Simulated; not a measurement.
# Hf2CO2 monolayer: phonons and vibrational spectra

Wanted: phonon frequencies of Hf2CO2 monolayer and what follows from them.

Method: DFT LDA, scalar-relativistic, plane waves, PAW; PAW set soft_1.

### Step 1. Set-up

The cell holds 5 atoms: 1 C, 2 Hf and 2 O. Its edges and angles: a = 3.260 Å, b = 3.260 Å, c = 20.000 Å, α = 90.0°, β = 90.0°, γ = 120.0°. Vacuum lies along c.

### Step 2. Rough relaxation

A rough relaxation comes first, because large forces or stress need no tight tolerances yet.

The program solves this slab on a cell height of its own, 32.6 Å, in place of the one typed.

File input.yaml:

```yaml
crystal:
  lattice:
    - [3.26, 0.0, 0.0]
    - [-1.63, 2.82324, 0.0]
    - [0.0, 0.0, 20.0]
  atoms:
    - { symbol: C, position: [0.0, 0.0, 0.5] }
    - { symbol: Hf, position: [0.333333, 0.666667, 0.56] }
    - { symbol: Hf, position: [0.666667, 0.333333, 0.44] }
    - { symbol: O, position: [0.666667, 0.333333, 0.61] }
    - { symbol: O, position: [0.333333, 0.666667, 0.39] }
  periodic: [true, true, false]
kpoints:
  mp_grid: { grid: [9, 9, 1] }
hamiltonian:
  xc: lda
  pseudopotentials: { kind: paw, paw: { folder: soft_1 }, xc_functional: pbe }
scf:
  occupations: { method: gaussian, width: 0.1 }
output:
  forces: true
  stress: true
  eigenvalues: true
relax:
  adjacent_minimum: "off"
  f_tol: 0.05
  max_steps: 80
  cell: { stress_2d_tol: 0.02 }
```

Launch:

```sh
> dft run input.yaml --threads 8 --pin off --max-ram 16384MiB --backend cpu --events-out ev --progress --plain --runs-dir out
```

Numbers of over 12 decimals in the logs are rounded to 6 here.

The program printed:

```text
[...]
cell:  # Å, volume = 292.6403 Å³
    - [3.219533, 0, 0]
    - [-1.609767, 2.788198, 0]
    - [0, 0, 32.6]
  atoms:
    - { symbol: C, position: [0, 0, 0.306748] }
    - { symbol: Hf, position: [0.333333, 0.666667, 0.348444] }
    - { symbol: Hf, position: [0.666667, 0.333333, 0.265053] }
    - { symbol: O, position: [0.666667, 0.333333, 0.376488] }
    - { symbol: O, position: [0.333333, 0.666667, 0.237008] }
[key lines of the parts left out:]
SCF converged after 6 iterations
Free energy (F): -32315.020375 eV
Fermi energy:    -5.088086 eV
P = ½ c Tr σ = -0.0030 N/m
```

Elapsed: 15 s, on 8 threads of Arm Neoverse V2, shared host; peak memory 0.94 GiB; 1.8 min of CPU time.

Relaxation path:

| step | energy less that of the first step (eV) | largest force component (eV/Å) | volume (Å³) |
| --- | --- | --- | --- |
| 1 | 0.0000 | 5.1136 | 300.04 |
| 2 | -0.6556 | 1.4064 | 298.39 |
| 3 | -0.6720 | 0.7348 | 287.22 |
| 4 | -0.7372 | 0.0619 | 293.89 |
| 5 | -0.7390 | 0.0028 | 292.88 |
| 6 | -0.7391 | 0.0001 | 292.82 |
| 7* | -0.7351 | 0.0016 | 292.82 |
| 8 | -0.7352 | 0.0001 | 292.64 |
| 9* | -0.7351 | 0.0001 | 292.64 |

Relaxation steps marked * repeat the geometry before them on a plane-wave basis chosen anew for their cell, so energy and pressure can jump there.

The run keeps the 12 symmetry operations that it works with, so distortions that break them were not tested.

| cell as run | before | after | change |
| --- | --- | --- | --- |
| a (Å) | 3.260 | 3.220 | -1.2 % |
| b (Å) | 3.260 | 3.220 | -1.2 % |

The atoms that moved most (Å, along periodic axes as changes of fractional coordinates times the final cell, across vacuum about the mean position):

| atom | dx | dy | dz | length |
| --- | --- | --- | --- | --- |
| Hf2 | 0.000 | 0.000 | 0.159 | 0.159 |
| Hf3 | 0.000 | 0.000 | -0.159 | 0.159 |
| O5 | 0.000 | 0.000 | -0.074 | 0.074 |
| O4 | 0.000 | 0.000 | 0.074 | 0.074 |

The relaxed structure:

```xyz
5
Lattice="3.2195 0.0000 0.0000 -1.6098 2.7882 0.0000 0.0000 0.0000 32.6000" Properties=species:S:1:pos:R:3
C     0.0000    0.0000   10.0000
Hf    0.0000    1.8588   11.3593
Hf    1.6098    0.9294    8.6407
O     1.6098    0.9294   12.2735
O     0.0000    1.8588    7.7265
```

This step gave:

- gap on the k-mesh: 0.9280 eV
- direct gap on mesh: 2.119 eV
- area per atom: 1.795 Å²

The relaxation ends with a largest force component of 1.4e-4 eV/Å.

### Step 3. Relaxation

Harmonic phonons are second derivatives at a point where the forces vanish, and they are wanted at zero stress, so atoms and cell are relaxed first.

File input.yaml:

```yaml
crystal:
  lattice:
    - [3.2195333023, 0.0, 0.0]
    - [-1.6097666512, 2.7881976281, 0.0]
    - [0.0, 0.0, 32.6]
  atoms:
    - { symbol: C, position: [0.0, 0.0, 0.3067484663] }
    - { symbol: Hf, position: [0.3333333333, 0.6666666667, 0.348444093] }
    - { symbol: Hf, position: [0.6666666667, 0.3333333333, 0.2650528395] }
    - { symbol: O, position: [0.6666666667, 0.3333333333, 0.3764884774] }
    - { symbol: O, position: [0.3333333333, 0.6666666667, 0.2370084552] }
  periodic: [true, true, false]
kpoints:
  mp_grid: { grid: [12, 12, 1] }
hamiltonian:
  xc: lda
  pseudopotentials: { kind: paw, paw: { folder: soft_1 }, xc_functional: pbe }
scf:
  occupations: { method: gaussian, width: 0.02 }
output:
  forces: true
  stress: true
  eigenvalues: true
  write_density: true
  write_potential: true
  elf: true
  volumetric_format: npy
relax:
  adjacent_minimum: "off"
  f_tol: 0.005
  max_steps: 80
  cell: { stress_2d_tol: 0.02 }
```

The program printed:

```text
[...]
Crystal: 5 atoms, lattice volume = 292.640 Å³
Basis set: ecut = 420 eV, 5809 PW (Γ)
Bands: 41, of which v1, the nominal top of the filled ones, is band 34 counted from 1 (33 counted from 0)
Symmetry: 12 space group operations
[...]
k-points: 19 of 144
[...]
SCF iter   1: F=—  HF=-32321.049785 eV  |F-HF|=—  |Δ(HF+E_count)|=         —  Δρ=7.64e-2  dr2=2.16e1  ethr=3.10e-3  ⟨swp⟩=11.9  Hψ=4785  notcnv=0
[...]
SCF iter  11: F=-32315.021670 eV  HF=-32315.021670 eV  |F-HF|=1.27e-10  |Δ(HF+E_count)|=   2.24e-8  Δρ=8.67e-7  dr2=1.37e-9  ethr=2.36e-11  ⟨swp⟩=15.2  Hψ=9152  notcnv=0
SCF 1 converged in 11 iterations: F = -32315.021670 eV  dr2 = 1.37e-9
[...]
relax step   1: F+E_penalty+E_count = -32315.02166999 eV  Δ(F+E_penalty+E_count) = +0.000e0 eV  max|allowed force component| = 1.774e-3 eV/Å  Δτ_max = 0.0000 Å  P = -0.018 N/m  Ω = 292.640 Å³  fix = [c, alpha, beta]  reactions: c -0.000 N/m  (11 SCF iters, dr2 threshold 1.00e-7 eV, accepted)
[...]
SCF iter   6: F=-32315.021670 eV  HF=-32315.021670 eV  |F-HF|=5.46e-11  |Δ(HF+E_count)|=  5.09e-11  Δρ=1.85e-8  dr2=1.86e-12  ethr=1.00e-12  ⟨swp⟩=9.8  Hψ=5391  notcnv=0
SCF 2 converged in 6 iterations: F = -32315.021670 eV  dr2 = 1.86e-12
relax step   2: F+E_penalty+E_count = -32315.02166999 eV  Δ(F+E_penalty+E_count) = -1.019e-10 eV  max|allowed force component| = 1.761e-3 eV/Å  Δτ_max = 0.0000 Å  P = -0.018 N/m  Ω = 292.640 Å³  fix = [c, alpha, beta]  reactions: c -0.000 N/m  stress off target by 1.76e-2 N/m on what of the cell is left free  SCF on the basis re-selected at this cell (its energy is not comparable with the rows above)  (6 SCF iters)
basis re-selected at this cell: Δ(F+E_penalty+E_count) = -1.019e-10 eV, ΔP = -0.000 N/m vs the last step (what re-selecting the basis moved, of the pressure what is left beyond the Pulay correction that the steps carried, after the strain that the cell walked since its last selection, with what the two solves' SCF thresholds leave and, on support functions, any second-order correction that the steps lacked; it is no  [...]
WARN: The output density's exchange-correlation potential varies sharply where the density is thin. Do not read a vacuum level from v_tot or v_xc, or from such a field of the output density. On a cell that repeats whose density bears no net charge and no dipole along the vacuum's axis use v_es (v_loc + v_h of the components); under efield.dipole_correction with no amplitude use v_es + v_field, which holds any externa [...]
SCF converged after 6 iterations
Free energy (F): -32315.021670 eV
[...]
Internal energy: -32315.021670 eV  (E = F + TS)
E sigma→0 (E₀):  -32315.021670 eV
Fermi energy:    -5.097919 eV
[...]
--- Forces (eV/Å), atoms counted from 1 ---
  atom   1  C      0.00000000     0.00000000     0.00000000
  atom   2  Hf     0.00000000     0.00000000     0.00101988
  atom   3  Hf    -0.00000000    -0.00000000    -0.00101988
  atom   4  O      0.00000000     0.00000000     0.00176130
  atom   5  O     -0.00000000    -0.00000000    -0.00176130
  max |Σ_I F_I| component: 3.70e-17 eV/Å
--- 2D stress c σ (N/m, compression-positive) ---
       -0.017594       0.000000       0.000000
       -0.000000      -0.017594      -0.000000
        0.000000       0.000000       0.000000
  P = ½ c Tr σ = -0.0176 N/m
--- Band table (eV; the first three rows and the last of 19) ---
  k-point 0: bands = [... 30 lower, -10.0884, -7.0118, -5.5484, -5.5484, -3.3814, -3.3814, -2.9450, -1.6497 (-1.6497°), ... 3 higher]
  k-point 1: bands = [... 30 lower, -9.9452, -6.8408, -6.1721, -5.8321, -3.4276, -3.0317, -2.8237, -1.5891 (-1.5891°), ... 3 higher]
  k-point 2: bands = [... 30 lower, -9.6661, -7.3259, -6.6049, -6.3164, -3.8201, -2.4257, -2.3969, -1.5251, ... 3 higher]
  k-point 18: bands = [... 30 lower, -9.6351, -8.1326, -8.0751, -8.0751, -3.0437, -2.0225, -2.0225, -1.0439, ... 3 higher]
  ° read free of the cell's end (the report's vacuum.weakly_bound_levels)
--- Relaxed structure (1 steps of the walk, 1 accepted, 1 SCFs on fresh bases) ---
[...]
cell:  # Å, volume = 292.6403 Å³
    - [3.219533, 2.886757521714259e-11, 0.0]
    - [-1.609767, 2.788198, 0.0]
    - [0.0, 0.0, 32.6]
  atoms:
    - { symbol: C, position: [0.0, 0.0, 0.306748] }
    - { symbol: Hf, position: [0.333333, 0.666667, 0.348444] }
    - { symbol: Hf, position: [0.666667, 0.333333, 0.26505283953] }
    - { symbol: O, position: [0.666667, 0.333333, 0.376488] }
    - { symbol: O, position: [0.333333, 0.666667, 0.237008] }
```

Wall time 6.7 s (8 threads); peak memory 0.99 GiB.

Little changed from the start: no atom moved by 0.005 Å and no cell edge by 0.1 %.

This step gave:

```yaml
gap_on_the_k_mesh: 0.9012 eV
direct_gap_on_mesh: 2.076 eV
```

Valence density in the ac plane at fractional y = 0.333, with atoms of Hf and O within 0.2 Å of it. It is the smooth field of the valence electrons, not physical close to the nuclei.

Ten steps, logarithmic in the rise over the least value, from '0' (0 e/Å³) to '9' (27 e/Å³), each cell a mean:
```
00000000000000000
00000000000000000
00000000000000000
00000000000000000
00000000000000000
00000000000000000
00000000000000000
00000000000000000
00000000000000000
00000000000000000
00000000000000000
00000000000000000
00000000000000000
00000000000000000
00000011245554321
12222211234443221
12222111111111111
11111123579998642
11111111112222111
00000000000000000
00000000000000000
00000000000000000
00000000000000000
00000000000000000
```
Columns run along a (3.2 Å), rows up along c (32.6 Å). Atoms in or near the plane, at fractional coordinates: Hf at (0.67, 0.27), O at (0.67, 0.38).

Electrostatic potential energy in the ac plane at fractional y = 0.333, with atoms of Hf and O within 0.2 Å of it. With pseudopotentials it is smooth inside the atoms' cores, unlike the true potential.

Ten even steps from '0' (-30 eV) to '9' (0 eV), each cell a mean:
```
99999999999999999
99999999999999999
99999999999999999
99999999999999999
99999999999999999
99999999999999999
99999999999999999
99999999999999999
99999999999999999
99999999999999999
99999999999999999
99999999999999999
99999999999999999
99999999999999999
88888888643334579
54333456655555566
77777777776666777
57787641000000002
88999887665555678
99999999999999999
99999999999999999
99999999999999999
99999999999999999
99999999999999999
```
Columns run along a (3.2 Å; values clipped at the 3rd and 97th percentile), rows up along c (32.6 Å). Atoms in or near the plane, at fractional coordinates: Hf at (0.67, 0.27), O at (0.67, 0.38).

ELF in the ac plane at fractional y = 0.333, with atoms of Hf and O within 0.2 Å of it. It is the smooth field of the valence electrons, not physical close to the nuclei.

Ten even steps from '0' (0.00) to '9' (0.81), each cell a mean:
```
00000000000000000
00000000000000000
00000000000000000
00000000000000000
00000000000000000
00000000000000000
00000000000000000
00000000000000000
00000000000000000
00000000000000000
00000000000000000
00000000000000000
00000000000000000
00000000111111110
31000247898788986
12232223456666542
56777654222122234
12343224799999863
45676532112222112
00010000000000000
00000000000000000
00000000000000000
00000000000000000
00000000000000000
```
Columns run along a (3.2 Å), rows up along c (32.6 Å). Atoms in or near the plane, at fractional coordinates: Hf at (0.67, 0.27), O at (0.67, 0.38).

### Step 4. Relaxing to small forces for the phonons

Phonons need a cell at rest on their own settings, so the relaxation is repeated with tight tolerances on forces and stress, using the mesh and the filling of the phonon run that follows.

Changes to input.yaml since step 3:

```diff
@@ -18,3 +18,3 @@
 scf:
-  occupations: { method: gaussian, width: 0.02 }
+  occupations: { method: fixed }
 output:
@@ -29,4 +29,4 @@
   adjacent_minimum: "off"
-  f_tol: 0.005
-  max_steps: 80
-  cell: { stress_2d_tol: 0.02 }
+  f_tol: 0.001
+  max_steps: 60
+  cell: { stress_2d_tol: 0.002 }
```

The program printed:

```text
[...]
Crystal: 5 atoms, lattice volume = 292.640 Å³
Basis set: ecut = 420 eV, 5809 PW (Γ)
Bands: 41, of which v1, the nominal top of the filled ones, is band 34 counted from 1 (33 counted from 0)
Symmetry: 12 space group operations
[...]
k-points: 19 of 144
[...]
cell:  # Å, volume = 292.6020 Å³
    - [3.219323, 2.8865687797179732e-11, 0]
    - [-1.609661, 2.788015, 0]
    - [0, 0, 32.6]
  atoms:
    - { symbol: C, position: [0, 0, 0.30674846628] }
    - { symbol: Hf, position: [0.333333, 0.666667, 0.348448] }
    - { symbol: Hf, position: [0.666667, 0.333333, 0.265048] }
    - { symbol: O, position: [0.666667, 0.333333, 0.376500] }
    - { symbol: O, position: [0.333333, 0.666667, 0.236997] }
[key lines of the parts left out:]
SCF converged after 10 iterations
Free energy (F): -32315.021691 eV
Fermi energy:    -5.549039 eV
P = ½ c Tr σ = -0.0005 N/m
```

Elapsed: 19 s, on 8 threads; peak memory 1 GiB; 2.3 min of CPU time.

Little changed from the start: no atom moved by 0.005 Å and no cell edge by 0.1 %.

Numbers from this step:

* gap on the k-mesh: 0.9001 eV
* direct gap on mesh: 2.074 eV

ELF in the ac plane at fractional y = 0.333, with atoms of Hf and O within 0.2 Å of it. It is the smooth field of the valence electrons, not physical close to the nuclei.

Values, 24 rows by 14 columns, each cell a mean:
```
0.00 0.00 0.00 0.00 0.00 0.00 0.00 0.00 0.00 0.00 0.00 0.00 0.00 0.00
0.00 0.00 0.00 0.00 0.00 0.00 0.00 0.00 0.00 0.00 0.00 0.00 0.00 0.00
0.00 0.00 0.00 0.00 0.00 0.00 0.00 0.00 0.00 0.00 0.00 0.00 0.00 0.00
0.00 0.00 0.00 0.00 0.00 0.00 0.00 0.00 0.00 0.00 0.00 0.00 0.00 0.00
0.00 0.00 0.00 0.00 0.00 0.00 0.00 0.00 0.00 0.00 0.00 0.00 0.00 0.00
0.00 0.00 0.00 0.00 0.00 0.00 0.00 0.00 0.00 0.00 0.00 0.00 0.00 0.00
0.00 0.00 0.00 0.00 0.00 0.00 0.00 0.00 0.00 0.00 0.00 0.00 0.00 0.00
0.00 0.00 0.00 0.00 0.00 0.00 0.00 0.00 0.00 0.00 0.00 0.00 0.00 0.00
0.00 0.00 0.00 0.00 0.00 0.00 0.00 0.00 0.00 0.00 0.00 0.00 0.00 0.00
0.00 0.00 0.00 0.00 0.00 0.00 0.00 0.00 0.00 0.00 0.00 0.00 0.00 0.00
0.00 0.00 0.00 0.00 0.00 0.00 0.00 0.00 0.00 0.00 0.00 0.00 0.00 0.00
0.00 0.00 0.00 0.00 0.00 0.00 0.00 0.00 0.00 0.00 0.00 0.00 0.00 0.00
0.00 0.00 0.00 0.00 0.00 0.00 0.00 0.00 0.00 0.00 0.00 0.00 0.00 0.00
0.02 0.01 0.00 0.00 0.01 0.04 0.08 0.12 0.14 0.15 0.15 0.13 0.10 0.06
0.29 0.10 0.04 0.06 0.18 0.46 0.66 0.73 0.71 0.65 0.67 0.73 0.71 0.58
0.15 0.19 0.24 0.23 0.18 0.18 0.30 0.44 0.50 0.50 0.50 0.48 0.38 0.23
0.49 0.56 0.59 0.58 0.53 0.42 0.30 0.21 0.17 0.16 0.17 0.19 0.26 0.36
0.16 0.24 0.32 0.29 0.18 0.21 0.46 0.69 0.79 0.81 0.81 0.75 0.59 0.32
0.36 0.51 0.57 0.55 0.44 0.26 0.15 0.15 0.19 0.21 0.20 0.17 0.13 0.17
0.05 0.07 0.08 0.08 0.06 0.04 0.02 0.01 0.01 0.01 0.01 0.01 0.01 0.03
0.00 0.00 0.00 0.00 0.00 0.00 0.00 0.00 0.00 0.00 0.00 0.00 0.00 0.00
0.00 0.00 0.00 0.00 0.00 0.00 0.00 0.00 0.00 0.00 0.00 0.00 0.00 0.00
0.00 0.00 0.00 0.00 0.00 0.00 0.00 0.00 0.00 0.00 0.00 0.00 0.00 0.00
0.00 0.00 0.00 0.00 0.00 0.00 0.00 0.00 0.00 0.00 0.00 0.00 0.00 0.00
```
Columns run along a (3.2 Å), rows up along c (32.6 Å). Atoms in or near the plane, at fractional coordinates: Hf at (0.67, 0.27), O at (0.67, 0.38).

Valence density in the ac plane at fractional y = 0.333, with atoms of Hf and O within 0.2 Å of it. It is the smooth field of the valence electrons, not physical close to the nuclei.

Ten steps, logarithmic in the rise over the least value, from '_' (0 e/Å³) to '@' (27 e/Å³), each cell a mean:
```
__________________________________
__________________________________
__________________________________
__________________________________
__________________________________
__________________________________
__________________________________
__________________________________
__________________________________
__________________________________
__________________________________
__________________________________
__________________________________
__________________________________
____________....::==++++++==--::..
..::::::::::....::--======--::::..
..::::::::........................
............::--++##@@@@@@%%**==::
....................::::::::......
__________________________________
__________________________________
__________________________________
__________________________________
__________________________________
```
Columns run along a (3.2 Å), rows up along c (32.6 Å). Atoms in or near the plane, at fractional coordinates: Hf at (0.67, 0.27), O at (0.67, 0.38).

Electrostatic potential energy in the ac plane at fractional y = 0.333, with atoms of Hf and O within 0.2 Å of it. With pseudopotentials it is smooth inside the atoms' cores, unlike the true potential.

Ten even steps from '_' (-30 eV) to '@' (0 eV), each cell a mean:
```
@@@@@@@@@@@@@@@@@@@@@@@@@@@@@@@@@@
@@@@@@@@@@@@@@@@@@@@@@@@@@@@@@@@@@
@@@@@@@@@@@@@@@@@@@@@@@@@@@@@@@@@@
@@@@@@@@@@@@@@@@@@@@@@@@@@@@@@@@@@
@@@@@@@@@@@@@@@@@@@@@@@@@@@@@@@@@@
@@@@@@@@@@@@@@@@@@@@@@@@@@@@@@@@@@
@@@@@@@@@@@@@@@@@@@@@@@@@@@@@@@@@@
@@@@@@@@@@@@@@@@@@@@@@@@@@@@@@@@@@
@@@@@@@@@@@@@@@@@@@@@@@@@@@@@@@@@@
@@@@@@@@@@@@@@@@@@@@@@@@@@@@@@@@@@
@@@@@@@@@@@@@@@@@@@@@@@@@@@@@@@@@@
@@@@@@@@@@@@@@@@@@@@@@@@@@@@@@@@@@
@@@@@@@@@@@@@@@@@@@@@@@@@@@@@@@@@@
@@@@@@@@@@@@@@@@@@@@@@@@@@@@@@@@@@
%%%%%%%%%%%%%%%%**==------==++##@@
++==------==++****++++++++++++****
####################********######
++####%%##**==..________________::
%%%%@@@@@@%%%%##****++++++++**##%%
@@@@@@@@@@@@@@@@@@@@@@@@@@@@@@@@@@
@@@@@@@@@@@@@@@@@@@@@@@@@@@@@@@@@@
@@@@@@@@@@@@@@@@@@@@@@@@@@@@@@@@@@
@@@@@@@@@@@@@@@@@@@@@@@@@@@@@@@@@@
@@@@@@@@@@@@@@@@@@@@@@@@@@@@@@@@@@
```
Columns run along a (3.2 Å; values clipped at the 3rd and 97th percentile), rows up along c (32.6 Å). Atoms in or near the plane, at fractional coordinates: Hf at (0.67, 0.27), O at (0.67, 0.38).

The largest force component left is 0.0016 meV/Å, within the tolerances set.

(Continued in part 2 of 3.)

[Logs are printed without paths, hosts, clocks, repeated set-up lines and the standing remarks that a program may print on its own settings, such as how far it seeks lower states.]

[Hosts, paths, dates, database ids (printed as entryN), source tags and the programs' standing remarks are cut or masked in the printed files.]
